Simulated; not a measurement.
**Cl on Cu(100): change of the work function**

How does Cl on the hollow site change the work function of Cu(100) as the layer fills?

Program: an electronic-structure code. Level of theory: plane-wave DFT, PBE, built-in PAW (set soft_1); PAW set soft_1. Results are calculated unless marked as measured.

## (1) Set-up

The cell holds 4 atoms: 4 Cu. Its edges and angles: a = 2.553 Å, b = 2.553 Å, c = 23.415 Å, α = 90.0°, β = 90.0°, γ = 90.0°. Vacuum lies along c.

## (2) The clean slab

The bare slab comes first, as the zero from which every change is counted. The two lowest layers are held at bulk places and the upper ones relax. The dipole correction removes the false field that a one-sided slab makes across the periodic vacuum, so each face gets a flat vacuum level of its own.

File input.yaml:

```yaml
crystal:
  lattice:
    - [2.5526554801, 0.0, 0.0]
    - [0.0, 2.5526554801, 0.0]
    - [0.0, 0.0, 23.415]
  atoms:
    - { symbol: Cu, position: [0.5, 0.5, 0.3843689942] }
    - { symbol: Cu, position: [0.0, 0.0, 0.4614563314] }
    - { symbol: Cu, position: [0.5, 0.5, 0.5385436686] }
    - { symbol: Cu, position: [0.0, 0.0, 0.6156310058] }
kpoints:
  mp_grid: { grid: [12, 12, 1] }
hamiltonian:
  xc: pbe
  pseudopotentials: { kind: paw, paw: { folder: soft_1 } }
scf:
  occupations: { method: fermi_dirac, width: 0.1 }
  convergence: { dr2_threshold: 1.0e-08 }
efield:
  axis: 3
  dipole_correction: true
  ramp_position: 0.97
  ramp_width: 0.06
relax:
  f_tol: 0.02
  max_steps: 60
  constraints: [{ sites: [0, 1] }]
output:
  write_potential: true
  write_density: true
  volumetric_format: npy
```

The run is started by

```
dft run input.yaml --threads 4 --pin off --max-ram 16384MiB --backend cpu --events-out ev --progress --plain --runs-dir out
```

Numbers of over 12 decimals in the logs are rounded to 6 here.

Log:

```text
Engine: dft, aarch64-unknown-linux-gnu
Pseudopotentials: kind: paw
Pseudopotential: Cu, paw, valence charge 19, recommended cutoff 420 eV (normal), soft_1/Cu.paw
Functional definition: PBE
  parameter kappa = 0.804
  parameter beta = 0.066725
  exchange = pbe_x(kappa = kappa, mu = beta*pi^2/3)
  correlation = pbe_c(beta = beta)
Crystal: 4 atoms, lattice volume = 152.573 Å³
Basis set: ecut = 420 eV, 3011 PW (Γ), exchange–correlation on 36×36×320 points (8 copies of the dense FFT grid, shifted against one another)
Bands: 46, of which v1, the nominal top of the filled ones, is band 38 counted from 1 (37 counted from 0)
Symmetry: 8 space group operations
k-points: 28 of 144
Non-local potential: Cu, projectors of the file, l = 0: 3, l = 1: 2, l = 2: 3, l = 3: 1
PAW form: soft (Blöchl's): semilocal exchange-correlation on the pseudo side does not see the compensation charge
PAW one-centre angular grid: Cu, 590 points (default); XC on 64 Gauss nodes
Initial density: superposition of atomic densities (neutral atoms: chi_scale 0, normalization atom)
Initial wavefunctions: pseudopotential atomic-orbital guess
Functional: x = pbe(κ = 0.804, μ = 0.219515), c = pbe(β = 0.066725)
SCF iter   1: F=—  HF=-26502.655988 eV  |F-HF|=—  |Δ(HF+E_count)|=         —  Δρ=1.36e-1  dr2=1.72e1  ethr=3.10e-3  p=0.000 e·Å  D=3.49e-14 V/Å  ΔV_dip=-0.00 eV  dr2_dipole=1.23e-8  V_vac-E_F(+/−)=4.38/4.38 eV  ⟨swp⟩=9.2  Hψ=5815  notcnv=0  defer=3
efield: sawtooth ramp at fractional position 0.9700 (set: `efield.ramp_position`, or a place that a band, a saddle search or an elastic batch's reference lends), width 0.0600; the density the first Hamiltonian is built on has a dipole p = 0.000 e·Å; the dipole correction subtracts the counter field D = 3.49e-14 V/Å, which shifts the + side's vacuum level by -0.00 eV against the − side's; the planar-averaged density in the ramp window peaks in size at 5.3e-5 e/Å³
preconditioner: auto → LDOS  [metal: Δε(μ)=0.125 eV  Ē_g=7.435 eV  σ=0.100 eV  W_gap=0.30  n_scr=18 (ndim 8)  ℏωp=19.9 eV  f_vac=0.638  D(μ)=1.90/eV (n_scr^D=10)  β→1.0]
SCF iter   2: F=—  HF=-26519.793707 eV  |F-HF|=—  |Δ(HF+E_count)|=    1.71e1  Δρ=2.68e-1  dr2=6.20e1  ethr=3.10e-3  p=-0.002 e·Å  D=-2.24e-3 V/Å  ΔV_dip=0.05 eV  dr2_dipole=1.54e-2  V_vac-E_F(+/−)=2.99/2.94 eV  ⟨swp⟩=4.0  Hψ=4309  notcnv=0  defer=42  recentre
SCF iter   3: F=—  HF=-26499.769999 eV  |F-HF|=—  |Δ(HF+E_count)|=    2.00e1  Δρ=3.74e-2  dr2=1.38e0  ethr=3.10e-3  p=0.000 e·Å  D=5.73e-7 V/Å  ΔV_dip=-0.00 eV  dr2_dipole=1.67e-3  V_vac-E_F(+/−)=4.53/4.53 eV  ⟨swp⟩=4.0  Hψ=3609  notcnv=0  defer=54
SCF iter   4: F=—  HF=-26499.553155 eV  |F-HF|=—  |Δ(HF+E_count)|=   2.17e-1  Δρ=1.44e-2  dr2=1.80e-1  ethr=1.82e-3  p=-0.001 e·Å  D=-1.73e-3 V/Å  ΔV_dip=0.04 eV  dr2_dipole=2.29e-4  V_vac-E_F(+/−)=4.52/4.48 eV  ⟨swp⟩=2.2  Hψ=2276  notcnv=0  defer=50
SCF iter   5: F=—  HF=-26499.521482 eV  |F-HF|=—  |Δ(HF+E_count)|=   3.17e-2  Δρ=3.79e-3  dr2=1.22e-2  ethr=2.37e-4  p=0.000 e·Å  D=4.68e-4 V/Å  ΔV_dip=-0.01 eV  dr2_dipole=2.26e-5  V_vac-E_F(+/−)=4.57/4.58 eV  ⟨swp⟩=2.0  Hψ=2194  notcnv=0  defer=52
SCF iter   6: F=—  HF=-26499.526644 eV  |F-HF|=—  |Δ(HF+E_count)|=   5.16e-3  Δρ=1.18e-3  dr2=1.58e-3  ethr=1.60e-5  p=0.000 e·Å  D=4.57e-5 V/Å  ΔV_dip=-0.00 eV  dr2_dipole=1.95e-5  V_vac-E_F(+/−)=4.58/4.59 eV  ⟨swp⟩=2.0  Hψ=1988  notcnv=0  defer=52
SCF iter   7: F=—  HF=-26499.527857 eV  |F-HF|=—  |Δ(HF+E_count)|=   1.21e-3  Δρ=9.00e-4  dr2=7.17e-4  ethr=2.08e-6  p=0.000 e·Å  D=2.81e-4 V/Å  ΔV_dip=-0.01 eV  dr2_dipole=1.76e-7  V_vac-E_F(+/−)=4.59/4.59 eV  ⟨swp⟩=2.1  Hψ=1924  notcnv=0  defer=52
SCF iter   8: F=—  HF=-26499.527826 eV  |F-HF|=—  |Δ(HF+E_count)|=   3.15e-5  Δρ=1.84e-4  dr2=4.47e-5  ethr=9.44e-7  p=0.000 e·Å  D=5.86e-5 V/Å  ΔV_dip=-0.00 eV  dr2_dipole=3.58e-6  V_vac-E_F(+/−)=4.59/4.59 eV  ⟨swp⟩=2.0  Hψ=1890  notcnv=0  defer=52
SCF iter   9: F=—  HF=-26499.527858 eV  |F-HF|=—  |Δ(HF+E_count)|=   3.20e-5  Δρ=1.26e-4  dr2=1.78e-5  ethr=5.88e-8  p=0.000 e·Å  D=5.68e-5 V/Å  ΔV_dip=-0.00 eV  dr2_dipole=1.96e-8  V_vac-E_F(+/−)=4.59/4.59 eV  ⟨swp⟩=2.9  Hψ=2186  notcnv=0  defer=52
SCF iter  10: F=—  HF=-26499.527864 eV  |F-HF|=—  |Δ(HF+E_count)|=   6.56e-6  Δρ=4.52e-5  dr2=2.67e-6  ethr=2.34e-8  p=0.000 e·Å  D=3.73e-6 V/Å  ΔV_dip=-0.00 eV  dr2_dipole=1.91e-7  V_vac-E_F(+/−)=4.59/4.59 eV  ⟨swp⟩=2.2  Hψ=1723  notcnv=0  defer=52
SCF iter  11: F=—  HF=-26499.527866 eV  |F-HF|=—  |Δ(HF+E_count)|=   1.90e-6  Δρ=2.95e-5  dr2=9.52e-7  ethr=3.51e-9  p=0.000 e·Å  D=5.19e-6 V/Å  ΔV_dip=-0.00 eV  dr2_dipole=1.13e-9  V_vac-E_F(+/−)=4.59/4.59 eV  ⟨swp⟩=2.0  Hψ=1816  notcnv=0  defer=52
SCF iter  12: F=—  HF=-26499.527866 eV  |F-HF|=—  |Δ(HF+E_count)|=   4.01e-7  Δρ=1.28e-5  dr2=1.47e-7  ethr=1.25e-9  p=0.000 e·Å  D=1.16e-6 V/Å  ΔV_dip=-0.00 eV  dr2_dipole=8.01e-11  V_vac-E_F(+/−)=4.59/4.59 eV  ⟨swp⟩=2.1  Hψ=1640  notcnv=0  defer=52
SCF iter  13: F=—  HF=-26499.527866 eV  |F-HF|=—  |Δ(HF+E_count)|=   2.41e-8  Δρ=1.35e-5  dr2=1.54e-7  ethr=1.93e-10  p=-0.000 e·Å  D=-5.51e-7 V/Å  ΔV_dip=0.00 eV  dr2_dipole=2.18e-10  V_vac-E_F(+/−)=4.59/4.59 eV  ⟨swp⟩=2.4  Hψ=2317  notcnv=0  defer=52
SCF iter  14: F=—  HF=-26499.527866 eV  |F-HF|=—  |Δ(HF+E_count)|=   1.88e-8  Δρ=4.62e-6  dr2=1.83e-8  ethr=1.93e-10  p=-0.000 e·Å  D=-1.63e-7 V/Å  ΔV_dip=0.00 eV  dr2_dipole=1.25e-10  V_vac-E_F(+/−)=4.59/4.59 eV  ⟨swp⟩=2.2  Hψ=1701  notcnv=0  defer=52
SCF iter  15: F=-26499.527866 eV  HF=-26499.527866 eV  |F-HF|=6.50e-9  |Δ(HF+E_count)|=   1.69e-8  Δρ=1.37e-6  dr2=1.66e-9  ethr=1.32e-11  p=0.000 e·Å  D=1.73e-7 V/Å  ΔV_dip=-0.00 eV  dr2_dipole=6.11e-12  V_vac-E_F(+/−)=4.59/4.59 eV  ⟨swp⟩=8.9  Hψ=7879  notcnv=0
SCF 1 converged in 15 iterations: F = -26499.527866 eV  dr2 = 1.66e-9
  greatest PAW one-centre occupation: 1.000 electrons in one spin orbital (limit 2), on the Cu atom at site 3 (counted from 0), in its partial waves of l = 0
relax step   1: F+E_penalty+E_count = -26499.52786641 eV  Δ(F+E_penalty+E_count) = +0.000e0 eV  max|allowed force component| = 2.186e-1 eV/Å  Δτ_max = 0.0000 Å  (15 SCF iters, accepted)
Initial density: handed on by an earlier stage of this run
Initial wavefunctions: those handed on with the density
iter 1 solved again at ethr=4.20e-7 eV; its pass at ethr=3.10e-3 eV (dr2=3.19e-4 eV) is discarded
SCF iter   1: F=—  HF=-26499.529910 eV  |F-HF|=—  |Δ(HF+E_count)|=         —  Δρ=6.87e-4  dr2=3.23e-4  ethr=4.20e-7  p=0.000 e·Å  D=1.01e-6 V/Å  ΔV_dip=-0.00 eV  dr2_dipole=2.23e-7  V_vac-E_F(+/−)=4.58/4.58 eV  ⟨swp⟩=2.6  Hψ=4209  notcnv=0  defer=52
[...]
SCF iter   5: F=—  HF=-26499.529804 eV  |F-HF|=—  |Δ(HF+E_count)|=   9.40e-7  Δρ=3.09e-5  dr2=8.64e-7  ethr=1.38e-8  p=0.000 e·Å  D=1.66e-4 V/Å  ΔV_dip=-0.00 eV  dr2_dipole=1.46e-9  V_vac-E_F(+/−)=4.58/4.58 eV  ⟨swp⟩=2.1  Hψ=1767  notcnv=0  defer=52
SCF iter   6: F=—  HF=-26499.529798 eV  |F-HF|=—  |Δ(HF+E_count)|=   5.16e-6  Δρ=1.68e-5  dr2=2.46e-7  ethr=1.14e-9  p=0.000 e·Å  D=1.69e-4 V/Å  ΔV_dip=-0.00 eV  dr2_dipole=1.28e-9  V_vac-E_F(+/−)=4.58/4.58 eV  ⟨swp⟩=2.1  Hψ=1873  notcnv=0  defer=52
SCF iter   7: F=—  HF=-26499.529798 eV  |F-HF|=—  |Δ(HF+E_count)|=   1.91e-8  Δρ=3.73e-6  dr2=1.34e-8  ethr=3.24e-10  p=0.000 e·Å  D=1.74e-4 V/Å  ΔV_dip=-0.00 eV  dr2_dipole=3.42e-11  V_vac-E_F(+/−)=4.58/4.58 eV  ⟨swp⟩=2.0  Hψ=1806  notcnv=0  defer=52
SCF iter   8: F=-26499.529798 eV  HF=-26499.529798 eV  |F-HF|=8.19e-10  |Δ(HF+E_count)|=   1.83e-8  Δρ=1.17e-6  dr2=1.69e-9  ethr=1.32e-11  p=0.000 e·Å  D=1.76e-4 V/Å  ΔV_dip=-0.00 eV  dr2_dipole=3.19e-11  V_vac-E_F(+/−)=4.58/4.58 eV  ⟨swp⟩=9.0  Hψ=7903  notcnv=0
SCF 2 converged in 8 iterations: F = -26499.529798 eV  dr2 = 1.69e-9
  greatest PAW one-centre occupation: 1.000 electrons in one spin orbital (limit 2), on the Cu atom at site 0 (counted from 0), in its partial waves of l = 0
relax step   2: F+E_penalty+E_count = -26499.52979842 eV  Δ(F+E_penalty+E_count) = -1.932e-3 eV  max|allowed force component| = 1.402e-1 eV/Å  Δτ_max = 0.0113 Å  (8 SCF iters, accepted)
SCF iter   1: F=—  HF=-26499.531495 eV  |F-HF|=—  |Δ(HF+E_count)|=         —  Δρ=1.14e-3  dr2=8.61e-4  ethr=1.19e-5  p=0.000 e·Å  D=1.77e-4 V/Å  ΔV_dip=-0.00 eV  dr2_dipole=2.07e-7  V_vac-E_F(+/−)=4.58/4.58 eV  ⟨swp⟩=3.3  Hψ=3656  notcnv=0  defer=52
efield: sawtooth ramp at fractional position 0.9700 (set: `efield.ramp_position`, or a place that a band, a saddle search or an elastic batch's reference lends), width 0.0600; the density the first Hamiltonian is built on has a dipole p = 0.000 e·Å; the dipole correction subtracts the counter field D = 1.77e-4 V/Å, which shifts the + side's vacuum level by -0.00 eV against the − side's; the planar-averaged density in the ramp window peaks in size at 4.9e-5 e/Å³
preconditioner: auto → LDOS  [metal: Δε(μ)=0.090 eV  Ē_g=8.130 eV  σ=0.100 eV  W_gap=0.22  n_scr=18 (ndim 8)  ℏωp=19.9 eV  f_vac=0.638  D(μ)=1.29/eV (n_scr^D=8)  β→1.0]
SCF iter   2: F=—  HF=-26499.531170 eV  |F-HF|=—  |Δ(HF+E_count)|=   3.25e-4  Δρ=4.33e-4  dr2=3.21e-4  ethr=1.13e-6  p=0.000 e·Å  D=5.53e-4 V/Å  ΔV_dip=-0.01 eV  dr2_dipole=4.16e-5  V_vac-E_F(+/−)=4.57/4.58 eV  ⟨swp⟩=2.0  Hψ=2477  notcnv=0  defer=52
SCF iter   3: F=—  HF=-26499.531140 eV  |F-HF|=—  |Δ(HF+E_count)|=   3.02e-5  Δρ=4.09e-4  dr2=1.58e-4  ethr=4.23e-7  p=0.000 e·Å  D=5.46e-4 V/Å  ΔV_dip=-0.01 eV  dr2_dipole=1.26e-6  V_vac-E_F(+/−)=4.57/4.58 eV  ⟨swp⟩=2.0  Hψ=1850  notcnv=0  defer=52
SCF iter   4: F=—  HF=-26499.531131 eV  |F-HF|=—  |Δ(HF+E_count)|=   8.75e-6  Δρ=1.39e-4  dr2=1.73e-5  ethr=2.08e-7  p=0.000 e·Å  D=4.71e-4 V/Å  ΔV_dip=-0.01 eV  dr2_dipole=9.01e-9  V_vac-E_F(+/−)=4.57/4.58 eV  ⟨swp⟩=2.0  Hψ=1825  notcnv=0  defer=52
SCF iter   5: F=—  HF=-26499.531143 eV  |F-HF|=—  |Δ(HF+E_count)|=   1.23e-5  Δρ=4.05e-5  dr2=1.50e-6  ethr=2.27e-8  p=0.000 e·Å  D=4.96e-4 V/Å  ΔV_dip=-0.01 eV  dr2_dipole=7.76e-9  V_vac-E_F(+/−)=4.57/4.58 eV  ⟨swp⟩=2.1  Hψ=1861  notcnv=0  defer=52
SCF iter   6: F=—  HF=-26499.531148 eV  |F-HF|=—  |Δ(HF+E_count)|=   4.48e-6  Δρ=1.19e-5  dr2=1.49e-7  ethr=1.98e-9  p=0.000 e·Å  D=4.99e-4 V/Å  ΔV_dip=-0.01 eV  dr2_dipole=2.23e-11  V_vac-E_F(+/−)=4.57/4.58 eV  ⟨swp⟩=2.0  Hψ=1791  notcnv=0  defer=52
SCF iter   7: F=—  HF=-26499.531148 eV  |F-HF|=—  |Δ(HF+E_count)|=   3.48e-7  Δρ=6.09e-6  dr2=3.93e-8  ethr=1.96e-10  p=0.000 e·Å  D=5.15e-4 V/Å  ΔV_dip=-0.01 eV  dr2_dipole=5.77e-10  V_vac-E_F(+/−)=4.57/4.58 eV  ⟨swp⟩=2.1  Hψ=1940  notcnv=0  defer=52
SCF iter   8: F=—  HF=-26499.531148 eV  |F-HF|=—  |Δ(HF+E_count)|=   8.82e-8  Δρ=3.12e-6  dr2=1.15e-8  ethr=5.17e-11  p=0.000 e·Å  D=5.19e-4 V/Å  ΔV_dip=-0.01 eV  dr2_dipole=3.55e-10  V_vac-E_F(+/−)=4.57/4.58 eV  ⟨swp⟩=2.0  Hψ=1852  notcnv=0  defer=52
SCF iter   9: F=-26499.531148 eV  HF=-26499.531148 eV  |F-HF|=2.90e-9  |Δ(HF+E_count)|=   6.61e-9  Δρ=1.05e-6  dr2=1.98e-9  ethr=1.32e-11  p=0.000 e·Å  D=5.20e-4 V/Å  ΔV_dip=-0.01 eV  dr2_dipole=8.87e-11  V_vac-E_F(+/−)=4.57/4.58 eV  ⟨swp⟩=8.7  Hψ=7669  notcnv=0
SCF 3 converged in 9 iterations: F = -26499.531148 eV  dr2 = 1.98e-9
relax step   3: F+E_penalty+E_count = -26499.53114803 eV  Δ(F+E_penalty+E_count) = -1.350e-3 eV  max|allowed force component| = 2.300e-3 eV/Å  Δτ_max = 0.0190 Å  (9 SCF iters, accepted)
NSCF: frozen V_eff on 28 k-points
the band table was solved once a step of the walk had ended and its energy, with any forces and stress, was formed, with the checks that follow a solve (6743 applications of the Hamiltonian). They found nothing against the state; the energy, forces and stress were not computed again (output.eigenvalues in the input reference)
WARN: The output density's exchange-correlation potential varies sharply where the density is thin. Do not read a vacuum level from v_tot or v_xc, or from such a field of the output density. On a cell that repeats whose density bears no net charge and no dipole along the vacuum's axis use v_es (v_loc + v_h of the components); under efield.dipole_correction with no amplitude use v_es + v_field, which holds any externa [...]
SCF converged after 9 iterations
Free energy (F): -26499.531148 eV
Harris-Foulkes:  -26499.531148 eV  (|F-HF|=2.90e-9)
Internal energy: -26499.486652 eV  (E = F + TS)
E sigma→0 (E₀):  -26499.508900 eV
Entropy (-TS):   -0.044496 eV (-11.124 meV/atom)
Fermi energy:    1.948238 eV
Dipole field:    D = 0.000506 V/Å  (p = 0.000427 e·Å, saw-weighted, corrected)
Work function:   Φ+ = 4.5702 eV   Φ− = 4.5821 eV
Levels:          The Fermi level and band energies are counted from a zero that moves with the ramp; work functions are not
--- Per-component energies (eV) ---
  E_band       = -2545.893012
  E_kinetic    = 1044.662833
  E_local      = -170747.192743  (includes V_loc(G=0)·N_el)
  E_nonlocal   = 3569.629657
  E_hartree    = 83459.773643
  E_xc         = -272.686557
  E_vxc        = -351.821763  (∫ρ·V_xc dr)
  E_paw        = -7268.088527  (= ΣΔE_a)
  E_vpaw       = -2980.723596  (= ΣTr[D̂ρ^β])
  E_aug_tail   = 0.003927  (compensation charges beyond the density's cutoff)
  E_efield     = 0.000000  (sawtooth field / dipole correction)
  E_vefield    = -0.000298  (∫n·V_field dr)
  E_ewald      = 63714.411116
  E_smearing   = -0.044496  (= −TS)
  E_closure    = -0.000000  (closes the sum)
  Σ components = -26499.531148   (vs F -26499.531148, Δ=0.00e0)
--- Forces (eV/Å), atoms counted from 1 ---
  atom   1  Cu    -0.00000000     0.00000000     0.10918484
  atom   2  Cu    -0.00000000     0.00000000    -0.11125515
  atom   3  Cu    -0.00000000     0.00000000    -0.00020457
  atom   4  Cu    -0.00000000     0.00000000     0.00230020
  max |Σ_I F_I| component: 2.53e-5 eV/Å
--- Band table (eV; the first three rows and the last of 28) ---
  k-point 0: bands = [... 34 lower, 0.2720, 0.4905, 0.5199, 0.5199, 0.5204, 1.4881, 3.0688, 6.3229, ... 4 higher]
  k-point 1: bands = [... 34 lower, 0.3394, 0.3775, 0.4217, 0.4779, 0.5504, 1.7726, 3.4040, 6.4770, ... 4 higher]
  k-point 2: bands = [... 34 lower, 0.3348, 0.3587, 0.4271, 0.4877, 0.5452, 2.4066, 4.2209, 6.9372, ... 4 higher]
  k-point 27: bands = [... 34 lower, 0.8757, 0.8958, 4.4302, 4.4302, 6.6184, 6.6184, 9.3792, 9.3845, ... 4 higher]
--- Relaxed structure (3 steps of the walk, 3 accepted, 0 SCFs on fresh bases) ---
  F+E_penalty+E_count = -26499.53114803 eV   max|allowed force component| = 2.300e-3 eV/Å
  atoms:
    - { symbol: Cu, position: [0.5, 0.5, 0.384369] }
    - { symbol: Cu, position: [0.0, 0.0, 0.461456] }
    - { symbol: Cu, position: [0.5, 0.5, 0.539840] }
    - { symbol: Cu, position: [0, 0.0, 0.615659] }
```

Wall time 19 s (4 threads of Arm Neoverse V1, shared host); peak memory 0.5 GiB.

The steps of the relaxation:

| step | energy less that of the first step (eV) | largest force component (eV/Å) |
| --- | --- | --- |
| 1 | 0.0000 | 0.2186 |
| 2 | -0.0019 | 0.1402 |
| 3 | -0.0033 | 0.0023 |

Forces are held to the 8 operations that the run works with; a distortion that breaks them can't arise in this run.

The atoms that moved most (Å):

| atom | dx | dy | dz | length |
| --- | --- | --- | --- | --- |
| Cu3 | 0.000 | 0.000 | 0.030 | 0.030 |

Final coordinates:

```xyz
4
Lattice="2.5527 0.0000 0.0000 0.0000 2.5527 0.0000 0.0000 0.0000 23.4150" Properties=species:S:1:pos:R:3
Cu    1.2763    1.2763    9.0000
Cu    0.0000    0.0000   10.8050
Cu    1.2763    1.2763   12.6404
Cu    0.0000    0.0000   14.4157
```

This step gave:

```yaml
energy_at_zero_smearing: -26499.5089 eV
work_function_upper_face: 4.570 eV
dipole_along_the_normal: 4.27e-4 e·Å
```

Running mean over 1.805 Å of the planar mean; the ramp of the sawtooth is left out. The electron's electrostatic potential energy less the Fermi level by z:

| z (Å) | electron's electrostatic potential energy less the Fermi level (eV) |
| --- | --- |
| 3 | 4.58 |
| 4 | 4.58 |
| 5 | 4.58 |
| 6 | 4.54 |
| 7 | 4.10 |
| 8 | -1.79 |
| 9 | -9.23 |
| 10 | -9.65 |
| 11 | -9.66 |
| 12 | -9.47 |
| 13 | -9.89 |
| 14 | -9.75 |
| 15 | -6.30 |
| 16 | 3.07 |
| 17 | 4.46 |
| 18 | 4.56 |
| 19 | 4.57 |
| 20 | 4.57 |

The relaxation took 3 steps and lowered the energy by 0.0033 eV; the largest force on the free atoms ends at 0.0023 eV/Å.

The work function of the upper face is 4.57 eV.

(Continued in part 2 of 4.)

[Logs are printed without paths, hosts, clocks, repeated set-up lines and the standing remarks that a program may print on its own settings, such as how far it seeks lower states.]

[Hosts, paths, dates, database ids (printed as entryN), source tags and the programs' standing remarks are cut or masked in the printed files.]

[Maps of the electrostatic potential energy from the program leave out the sawtooth potential of an applied field or a dipole correction, so their vacuum need not be flat; planar profiles and work functions include it.]
